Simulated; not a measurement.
# Simulated STM of Al(311)

Wanted: filled- and empty-state images of Al(311).

Program: an electronic-structure code. Level of theory: plane-wave DFT, PBE-D3(BJ), built-in PAW, in the first sound run; inputs show where later runs differ. Results are calculated unless marked as measured.

## Step 1: Set-up

The cell holds 8 atoms: 8 Al. Its edges and angles: a = 2.864 Å, b = 4.960 Å, c = 25.548 Å, α = 90.0°, β = 90.0°, γ = 106.8°. Vacuum lies along c.

## Step 2: Relaxation

The structure is relaxed first, because levels and dipoles at a surface follow the positions of the outer atoms.

File input.yaml:

```yaml
crystal:
  lattice:
    - [2.86378246, 0.0, 0.0]
    - [-1.43189123, 4.74904596, 0.0]
    - [0.0, 0.0, 25.5478466188]
  atoms:
    - { symbol: Al, position: [0.81818182, 0.63636364, 0.3327090587] }
    - { symbol: Al, position: [0.09090909, 0.18181818, 0.3805064705] }
    - { symbol: Al, position: [0.36363636, 0.72727273, 0.4283038823] }
    - { symbol: Al, position: [0.63636364, 0.27272727, 0.4761012941] }
    - { symbol: Al, position: [0.90909091, 0.81818182, 0.5238987059] }
    - { symbol: Al, position: [0.18181818, 0.36363636, 0.5716961177] }
    - { symbol: Al, position: [0.45454545, 0.90909091, 0.6194935295] }
    - { symbol: Al, position: [0.72727273, 0.45454545, 0.6672909413] }
kpoints:
  mp_grid: { grid: [10, 6, 1] }
hamiltonian:
  xc: pbe
  dispersion: d3bj
scf:
  occupations: { method: fermi_dirac, width: 0.1 }
  convergence: { dr2_threshold: 1.0e-08 }
efield:
  axis: 3
  dipole_correction: true
  ramp_position: 0.97
  ramp_width: 0.06
relax:
  f_tol: 0.015
  max_steps: 90
  constraints: [{ sites: [0, 1] }]
output:
  write_potential: true
  write_density: true
  volumetric_format: npy
```

Command:

```
$ dft run input.yaml --threads 2 --pin off --max-ram 3072MiB --backend cpu --events-out ev --progress --plain --runs-dir out
```

Numbers of over 12 decimals in the logs are rounded to 6 here.

The log of the run:

```text
Warning: crystal.symmetry: narrowed to the stabiliser of the k-point mesh — unitary ops 2 → 1; excluded 1 operation that carries a point of the 10×6×1 mesh (shift [0, 0, 0]) off the mesh (the run samples exactly the mesh kpoints.mp_grid names, as under crystal.symmetry.detect: false, and its converged state has the mesh's symmetry, not the crystal's; ε∞, the Born charges and the force constants of a linear response (`dielectric:` by the response, `phonons.method: dfpt`) are averaged over those of the crystal's operations that the state keeps within a tolerance, where `mesh_tensors`, `unaveraged_element` or `gamma_mean_max_change_ev_ang2` stands beside them; [rest of the remark cut]
Engine: dft, aarch64-unknown-linux-gnu
Pseudopotentials: kind: paw
Pseudopotential: Al, paw, valence charge 3, recommended cutoff 420 eV (normal), Al.paw
Functional definition: PBE
  parameter kappa = 0.804
  parameter beta = 0.066725
  exchange = pbe_x(kappa = kappa, mu = beta*pi^2/3)
  correlation = pbe_c(beta = beta)
Crystal: 8 atoms, lattice volume = 347.457 Å³
Basis set: ecut = 420 eV, 6815 PW (Γ), exchange–correlation on 40×72×360 points (8 copies of the dense FFT grid, shifted against one another)
Bands: 20, of which v1, the nominal top of the filled ones, is band 12 counted from 1 (11 counted from 0)
Symmetry: 1 space group operations
k-points: 32 of 60 (time reversal used)
Non-local potential: Al, projectors of the file, l = 0: 2, l = 1: 2, l = 2: 1
PAW form: soft (Blöchl's): semilocal exchange-correlation on the pseudo side does not see the compensation charge
PAW one-centre angular grid: Al, 110 points (default); XC on 64 Gauss nodes
Initial density: superposition of atomic densities (neutral atoms: chi_scale 0, normalization atom), corrected by the library's trained network
Initial wavefunctions: pseudopotential atomic-orbital guess
Functional: x = pbe(κ = 0.804, μ = 0.219515), c = pbe(β = 0.066725)
SCF iter   1: F=—  HF=-4300.362378 eV  |F-HF|=—  |Δ(HF+E_count)|=         —  Δρ=9.45e-4  dr2=1.94e-2  ethr=1.77e-3  p=0.000 e·Å  D=1.01e-14 V/Å  ΔV_dip=-0.00 eV  dr2_dipole=8.32e-9  V_vac-E_F(+/−)=4.03/4.03 eV  ⟨swp⟩=9.3  Hψ=4577  notcnv=0
efield: sawtooth ramp at fractional position 0.9700 (set: `efield.ramp_position`, or a place that a band, a saddle search or an elastic batch's reference lends), width 0.0600; the density the first Hamiltonian is built on has a dipole p = 0.000 e·Å; the dipole correction subtracts the counter field D = 1.01e-14 V/Å, which shifts the + side's vacuum level by -0.00 eV against the − side's; the planar-averaged density in the ramp window peaks in size at 1.3e-5 e/Å³
preconditioner: auto → LDOS  [metal: Δε(μ)=0.008 eV  Ē_g=6.252 eV  σ=0.100 eV  W_gap=0.02  n_scr=32 (ndim 8)  ℏωp=9.8 eV  f_vac=0.496  D(μ)=4.19/eV (n_scr^D=22)  β→1.0]
SCF iter   2: F=—  HF=-4300.362255 eV  |F-HF|=—  |Δ(HF+E_count)|=   1.24e-4  Δρ=3.27e-4  dr2=9.85e-4  ethr=8.09e-5  p=-0.000 e·Å  D=-1.30e-5 V/Å  ΔV_dip=0.00 eV  dr2_dipole=5.35e-9  V_vac-E_F(+/−)=4.23/4.23 eV  ⟨swp⟩=2.4  Hψ=1201  notcnv=0  defer=3
SCF iter   3: F=—  HF=-4300.362302 eV  |F-HF|=—  |Δ(HF+E_count)|=   4.76e-5  Δρ=7.81e-5  dr2=5.94e-5  ethr=4.10e-6  p=0.000 e·Å  D=1.96e-6 V/Å  ΔV_dip=-0.00 eV  dr2_dipole=1.56e-9  V_vac-E_F(+/−)=4.23/4.23 eV  ⟨swp⟩=2.5  Hψ=1086  notcnv=0  defer=3
SCF iter   4: F=—  HF=-4300.362308 eV  |F-HF|=—  |Δ(HF+E_count)|=   5.83e-6  Δρ=2.28e-5  dr2=3.59e-6  ethr=2.47e-7  p=-0.000 e·Å  D=-9.64e-7 V/Å  ΔV_dip=0.00 eV  dr2_dipole=3.57e-13  V_vac-E_F(+/−)=4.23/4.23 eV  ⟨swp⟩=2.4  Hψ=1123  notcnv=0  defer=3
SCF iter   5: F=—  HF=-4300.362310 eV  |F-HF|=—  |Δ(HF+E_count)|=   2.28e-6  Δρ=7.10e-6  dr2=4.65e-7  ethr=1.50e-8  p=-0.000 e·Å  D=-1.28e-8 V/Å  ΔV_dip=0.00 eV  dr2_dipole=3.21e-11  V_vac-E_F(+/−)=4.24/4.24 eV  ⟨swp⟩=2.4  Hψ=1140  notcnv=0  defer=3
SCF iter   6: F=—  HF=-4300.362310 eV  |F-HF|=—  |Δ(HF+E_count)|=   1.83e-7  Δρ=1.55e-6  dr2=2.71e-8  ethr=1.94e-9  p=-0.000 e·Å  D=-5.04e-8 V/Å  ΔV_dip=0.00 eV  dr2_dipole=2.16e-13  V_vac-E_F(+/−)=4.24/4.24 eV  ⟨swp⟩=2.5  Hψ=1003  notcnv=0  defer=3
SCF iter   7: F=-4300.362310 eV  HF=-4300.362310 eV  |F-HF|=6.15e-9  |Δ(HF+E_count)|=   2.80e-8  Δρ=4.26e-7  dr2=8.96e-10  ethr=4.17e-11  p=0.000 e·Å  D=1.98e-9 V/Å  ΔV_dip=-0.00 eV  dr2_dipole=5.94e-14  V_vac-E_F(+/−)=4.24/4.24 eV  ⟨swp⟩=10.0  Hψ=4296  notcnv=0
SCF 1 converged in 7 iterations: F = -4300.362310 eV  dr2 = 8.96e-10
  greatest PAW one-centre occupation: 0.485 electrons in one spin orbital (limit 2), on the Al atom at site 7 (counted from 0), in its partial waves of l = 0
relax step   1: F+E_penalty+E_count = -4300.36231049 eV  Δ(F+E_penalty+E_count) = +0.000e0 eV  max|allowed force component| = 1.854e-1 eV/Å  Δτ_max = 0.0000 Å  (7 SCF iters, accepted)
Initial density: handed on by an earlier stage of this run
Initial wavefunctions: those handed on with the density
iter 1 solved again at ethr=1.78e-4 eV; its pass at ethr=3.10e-3 eV (dr2=4.27e-2 eV) is discarded
SCF iter   1: F=—  HF=-4300.400801 eV  |F-HF|=—  |Δ(HF+E_count)|=         —  Δρ=2.01e-3  dr2=5.35e-2  ethr=1.78e-4  p=0.000 e·Å  D=4.70e-9 V/Å  ΔV_dip=-0.00 eV  dr2_dipole=2.91e-4  V_vac-E_F(+/−)=4.26/4.26 eV  ⟨swp⟩=2.2  Hψ=3498  notcnv=0  defer=4
efield: sawtooth ramp at fractional position 0.9700 (set: `efield.ramp_position`, or a place that a band, a saddle search or an elastic batch's reference lends), width 0.0600; the density the first Hamiltonian is built on has a dipole p = 0.000 e·Å; the dipole correction subtracts the counter field D = 4.70e-9 V/Å, which shifts the + side's vacuum level by -0.00 eV against the − side's; the planar-averaged density in the ramp window peaks in size at 1.0e-7 e/Å³
eigensolver tolerance schedule calibrated: the retry pair's looser diagonalisation under-reported the residual by θ = 0.20 (0.16/decade); ethr = c·dr2/N_el runs at the constant in force after the calibration composes with the one it found (an armed cap, an earlier calibration), c = 3.8e-2
preconditioner: auto → LDOS  [metal: Δε(μ)=0.039 eV  Ē_g=6.298 eV  σ=0.100 eV  W_gap=0.10  n_scr=32 (ndim 8)  ℏωp=9.8 eV  f_vac=0.499  D(μ)=4.22/eV (n_scr^D=22)  β→1.0]
SCF iter   2: F=—  HF=-4300.395405 eV  |F-HF|=—  |Δ(HF+E_count)|=   5.40e-3  Δρ=4.64e-4  dr2=2.07e-3  ethr=8.37e-5  p=0.000 e·Å  D=8.32e-6 V/Å  ΔV_dip=-0.00 eV  dr2_dipole=1.93e-4  V_vac-E_F(+/−)=4.23/4.23 eV  ⟨swp⟩=2.7  Hψ=1034  notcnv=0  defer=4
[...]
efield: sawtooth ramp at fractional position 0.9700 (set: `efield.ramp_position`, or a place that a band, a saddle search or an elastic batch's reference lends), width 0.0600; the density the first Hamiltonian is built on has a dipole p = -0.001 e·Å; the dipole correction subtracts the counter field D = -3.34e-4 V/Å, which shifts the + side's vacuum level by +0.01 eV against the − side's; the planar-averaged density in the ramp window peaks in size at 1.0e-7 e/Å³
preconditioner: auto → LDOS  [metal: Δε(μ)=0.018 eV  Ē_g=6.288 eV  σ=0.100 eV  W_gap=0.04  n_scr=32 (ndim 8)  ℏωp=9.8 eV  f_vac=0.499  D(μ)=4.22/eV (n_scr^D=22)  β→1.0]
SCF iter   2: F=—  HF=-4300.399191 eV  |F-HF|=—  |Δ(HF+E_count)|=   2.43e-3  Δρ=3.03e-4  dr2=2.64e-3  ethr=4.59e-5  p=-0.000 e·Å  D=-7.64e-5 V/Å  ΔV_dip=0.00 eV  dr2_dipole=9.45e-4  V_vac-E_F(+/−)=4.23/4.23 eV  ⟨swp⟩=2.2  Hψ=1264  notcnv=0  defer=6
SCF iter   3: F=—  HF=-4300.399226 eV  |F-HF|=—  |Δ(HF+E_count)|=   3.51e-5  Δρ=7.15e-5  dr2=2.74e-4  ethr=1.10e-5  p=-0.000 e·Å  D=-1.85e-4 V/Å  ΔV_dip=0.00 eV  dr2_dipole=1.15e-4  V_vac-E_F(+/−)=4.23/4.23 eV  ⟨swp⟩=1.2  Hψ=642  notcnv=0  defer=6
SCF iter   4: F=—  HF=-4300.399246 eV  |F-HF|=—  |Δ(HF+E_count)|=   2.01e-5  Δρ=2.38e-5  dr2=3.96e-6  ethr=1.14e-6  p=-0.000 e·Å  D=-1.64e-4 V/Å  ΔV_dip=0.00 eV  dr2_dipole=2.09e-7  V_vac-E_F(+/−)=4.23/4.22 eV  ⟨swp⟩=1.9  Hψ=849  notcnv=0  defer=6
SCF iter   5: F=—  HF=-4300.399220 eV  |F-HF|=—  |Δ(HF+E_count)|=   2.58e-5  Δρ=7.37e-6  dr2=5.86e-7  ethr=1.65e-8  p=-0.000 e·Å  D=-1.68e-4 V/Å  ΔV_dip=0.00 eV  dr2_dipole=5.05e-9  V_vac-E_F(+/−)=4.23/4.22 eV  ⟨swp⟩=2.3  Hψ=1162  notcnv=0  defer=6
SCF iter   6: F=—  HF=-4300.399220 eV  |F-HF|=—  |Δ(HF+E_count)|=   6.40e-8  Δρ=2.42e-6  dr2=4.67e-8  ethr=2.44e-9  p=-0.000 e·Å  D=-1.62e-4 V/Å  ΔV_dip=0.00 eV  dr2_dipole=4.38e-10  V_vac-E_F(+/−)=4.23/4.22 eV  ⟨swp⟩=2.2  Hψ=1027  notcnv=0  defer=6
SCF iter   7: F=-4300.399220 eV  HF=-4300.399220 eV  |F-HF|=7.18e-9  |Δ(HF+E_count)|=   4.94e-8  Δρ=7.08e-7  dr2=3.17e-9  ethr=4.17e-11  p=-0.000 e·Å  D=-1.59e-4 V/Å  ΔV_dip=0.00 eV  dr2_dipole=2.93e-11  V_vac-E_F(+/−)=4.23/4.22 eV  ⟨swp⟩=9.9  Hψ=4241  notcnv=0
SCF 3 converged in 7 iterations: F = -4300.399220 eV  dr2 = 3.17e-9
relax step   3: F+E_penalty+E_count = -4300.39922024 eV  Δ(F+E_penalty+E_count) = -3.763e-3 eV  max|allowed force component| = 2.533e-2 eV/Å  Δτ_max = 0.0865 Å  (7 SCF iters, accepted)
SCF iter   1: F=—  HF=-4300.399532 eV  |F-HF|=—  |Δ(HF+E_count)|=         —  Δρ=1.42e-4  dr2=2.98e-4  ethr=3.52e-6  p=-0.000 e·Å  D=-1.59e-4 V/Å  ΔV_dip=0.00 eV  dr2_dipole=7.87e-6  V_vac-E_F(+/−)=4.23/4.22 eV  ⟨swp⟩=2.1  Hψ=1793  notcnv=0  defer=6
efield: sawtooth ramp at fractional position 0.9700 (set: `efield.ramp_position`, or a place that a band, a saddle search or an elastic batch's reference lends), width 0.0600; the density the first Hamiltonian is built on has a dipole p = -0.000 e·Å; the dipole correction subtracts the counter field D = -1.59e-4 V/Å, which shifts the + side's vacuum level by +0.00 eV against the − side's; the planar-averaged density in the ramp window peaks in size at 1.4e-7 e/Å³
preconditioner: auto → LDOS  [metal: Δε(μ)=0.037 eV  Ē_g=6.290 eV  σ=0.100 eV  W_gap=0.09  n_scr=32 (ndim 8)  ℏωp=9.8 eV  f_vac=0.498  D(μ)=4.23/eV (n_scr^D=22)  β→1.0]
SCF iter   2: F=—  HF=-4300.399461 eV  |F-HF|=—  |Δ(HF+E_count)|=   7.07e-5  Δρ=7.83e-5  dr2=5.78e-5  ethr=1.24e-6  p=-0.000 e·Å  D=-2.00e-4 V/Å  ΔV_dip=0.01 eV  dr2_dipole=4.09e-6  V_vac-E_F(+/−)=4.23/4.22 eV  ⟨swp⟩=2.6  Hψ=1305  notcnv=0  defer=6
SCF iter   3: F=—  HF=-4300.399424 eV  |F-HF|=—  |Δ(HF+E_count)|=   3.78e-5  Δρ=1.41e-5  dr2=3.60e-6  ethr=2.41e-7  p=-0.000 e·Å  D=-1.99e-4 V/Å  ΔV_dip=0.01 eV  dr2_dipole=6.34e-7  V_vac-E_F(+/−)=4.23/4.22 eV  ⟨swp⟩=2.4  Hψ=963  notcnv=0  defer=6
SCF iter   4: F=—  HF=-4300.399426 eV  |F-HF|=—  |Δ(HF+E_count)|=   2.48e-6  Δρ=2.75e-6  dr2=1.16e-7  ethr=1.50e-8  p=-0.000 e·Å  D=-2.11e-4 V/Å  ΔV_dip=0.01 eV  dr2_dipole=1.12e-8  V_vac-E_F(+/−)=4.23/4.22 eV  ⟨swp⟩=2.3  Hψ=1030  notcnv=0  defer=6
SCF iter   5: F=-4300.399426 eV  HF=-4300.399426 eV  |F-HF|=1.06e-8  |Δ(HF+E_count)|=   6.39e-8  Δρ=6.23e-7  dr2=1.96e-9  ethr=4.17e-11  p=-0.000 e·Å  D=-2.12e-4 V/Å  ΔV_dip=0.01 eV  dr2_dipole=5.23e-11  V_vac-E_F(+/−)=4.23/4.22 eV  ⟨swp⟩=10.0  Hψ=4453  notcnv=0
SCF 4 converged in 5 iterations: F = -4300.399426 eV  dr2 = 1.96e-9
relax step   4: F+E_penalty+E_count = -4300.39942621 eV  Δ(F+E_penalty+E_count) = -2.060e-4 eV  max|allowed force component| = 7.031e-3 eV/Å  Δτ_max = 0.0066 Å  (5 SCF iters, accepted)
NSCF: frozen V_eff on 32 k-points
the band table was solved once a step of the walk had ended and its energy, with any forces and stress, was formed, with the checks that follow a solve (5033 applications of the Hamiltonian). They found nothing against the state; the energy, forces and stress were not computed again (output.eigenvalues in the input reference)
SCF converged after 5 iterations
Free energy (F): -4300.399426 eV
Harris-Foulkes:  -4300.399426 eV  (|F-HF|=1.06e-8)
Internal energy: -4300.263233 eV  (E = F + TS)
E sigma→0 (E₀):  -4300.331329 eV
Entropy (-TS):   -0.136193 eV (-17.024 meV/atom)
Fermi energy:    0.451481 eV
Dipole field:    D = -0.000220 V/Å  (p = -0.000422 e·Å, saw-weighted, corrected)
Work function:   Φ+ = 4.2280 eV   Φ− = 4.2223 eV
Levels:          The Fermi level and band energies are counted from a zero that moves with the ramp; work functions are not
--- Per-component energies (eV) ---
  E_band       = -88.432617
  E_kinetic    = 173.968042
  E_local      = -6127.550652  (includes V_loc(G=0)·N_el)
  E_nonlocal   = 83.898113
  E_hartree    = 3017.741880
  E_xc         = -313.004768
  E_vxc        = -225.074670  (∫ρ·V_xc dr)
  E_paw        = -3738.492756  (= ΣΔE_a)
  E_vpaw       = -29.156613  (= ΣTr[D̂ρ^β])
  E_aug_tail   = -0.000017  (compensation charges beyond the density's cutoff)
  E_efield     = 0.000000  (sawtooth field / dipole correction)
  E_vefield    = -0.000111  (∫n·V_field dr)
  E_ewald      = 2605.211410
  E_disp       = -2.034485  (pairwise vdW)
  E_smearing   = -0.136193  (= −TS)
  E_closure    = -0.000000  (closes the sum)
  Σ components = -4300.399426   (vs F -4300.399426, Δ=0.00e0)
--- Forces (eV/Å), atoms counted from 1 ---
  atom   1  Al     0.00102343     0.02793134     0.25177271
  atom   2  Al    -0.00046209    -0.02598037    -0.24883387
  atom   3  Al     0.00014467     0.00151400    -0.00068228
  atom   4  Al     0.00004038    -0.00372619    -0.00254068
  atom   5  Al    -0.00020705     0.00552502    -0.00179500
  atom   6  Al    -0.00026494    -0.00703077     0.00484642
  atom   7  Al     0.00001487     0.00610846    -0.00333943
  atom   8  Al    -0.00028918    -0.00434050     0.00057347
  max |Σ_I F_I| component: 1.35e-6 eV/Å
--- Band table (eV; the first three rows and the last of 32) ---
  k-point 0: bands = [... 8 lower, -2.8082, -1.3432, -1.2016, -1.1304, 0.3096, 0.8393, 1.5034, 3.1061, ... 4 higher]
  k-point 1: bands = [... 8 lower, -1.6956, -1.4054, -0.9381, -0.5481, 0.8809, 0.9917, 1.7959, 3.0953, ... 4 higher]
  k-point 2: bands = [... 8 lower, -2.6199, -0.9946, 0.1010, 0.8474, 1.7785, 1.9248, 2.6601, 3.3294, ... 4 higher]
  k-point 31: bands = [... 8 lower, -1.7521, -1.1210, -0.9157, -0.8532, 0.1951, 0.4105, 1.2753, 1.3730, ... 4 higher]
--- Relaxed structure (4 steps of the walk, 4 accepted, 0 SCFs on fresh bases) ---
  F+E_penalty+E_count = -4300.39942621 eV   max|allowed force component| = 7.031e-3 eV/Å
  atoms:
    - { symbol: Al, position: [0.81818182, 0.63636364, 0.3327090587] }
    - { symbol: Al, position: [0.090909, 0.181818, 0.3805064705] }
    - { symbol: Al, position: [0.360124, 0.722447, 0.429945] }
    - { symbol: Al, position: [0.629981, 0.261332, 0.474502] }
    - { symbol: Al, position: [0.896736, 0.801035, 0.524904] }
    - { symbol: Al, position: [0.166314, 0.340058, 0.567657] }
    - { symbol: Al, position: [0.434935, 0.879252, 0.621413] }
    - { symbol: Al, position: [0.704596, 0.419122, 0.661778] }
```

The job ended after 32 s (2 threads of Arm Neoverse V2, shared host; peak memory 0.56 GiB; 64 s of CPU time).

Step by step:

```tsv
step	energy less that of the first step (eV)	largest force component (eV/Å)
1	0.0000	0.1854
2	-0.0331	0.0690
3	-0.0369	0.0253
4	-0.0371	0.0070
```

The atoms that moved most (Å):

```tsv
atom	dx	dy	dz	length
Al8	-0.014	-0.168	-0.141	0.220
Al6	-0.011	-0.112	-0.103	0.153
Al7	-0.013	-0.142	0.049	0.151
Al5	-0.011	-0.081	0.026	0.086
Al4	-0.002	-0.054	-0.041	0.068
Al3	-0.003	-0.023	0.042	0.048
```

Numbers from this step:

```yaml
energy_at_zero_smearing: -4300.3313 eV
work_function_upper_face: 4.228 eV
dipole_along_the_normal: -4.22e-4 e·Å
```

The relaxation took 4 steps and lowered the energy by 0.037 eV; the largest force on the free atoms ends at 0.0070 eV/Å.

The work function of the upper face is 4.23 eV.

(Part 1 of 3 ends here.)

[Logs are printed without paths, hosts, clocks, repeated set-up lines and the standing remarks that a program may print on its own settings, such as how far it seeks lower states.]

[Hosts, paths, dates, database ids (printed as entryN), source tags and the programs' standing remarks are cut or masked in the printed files.]
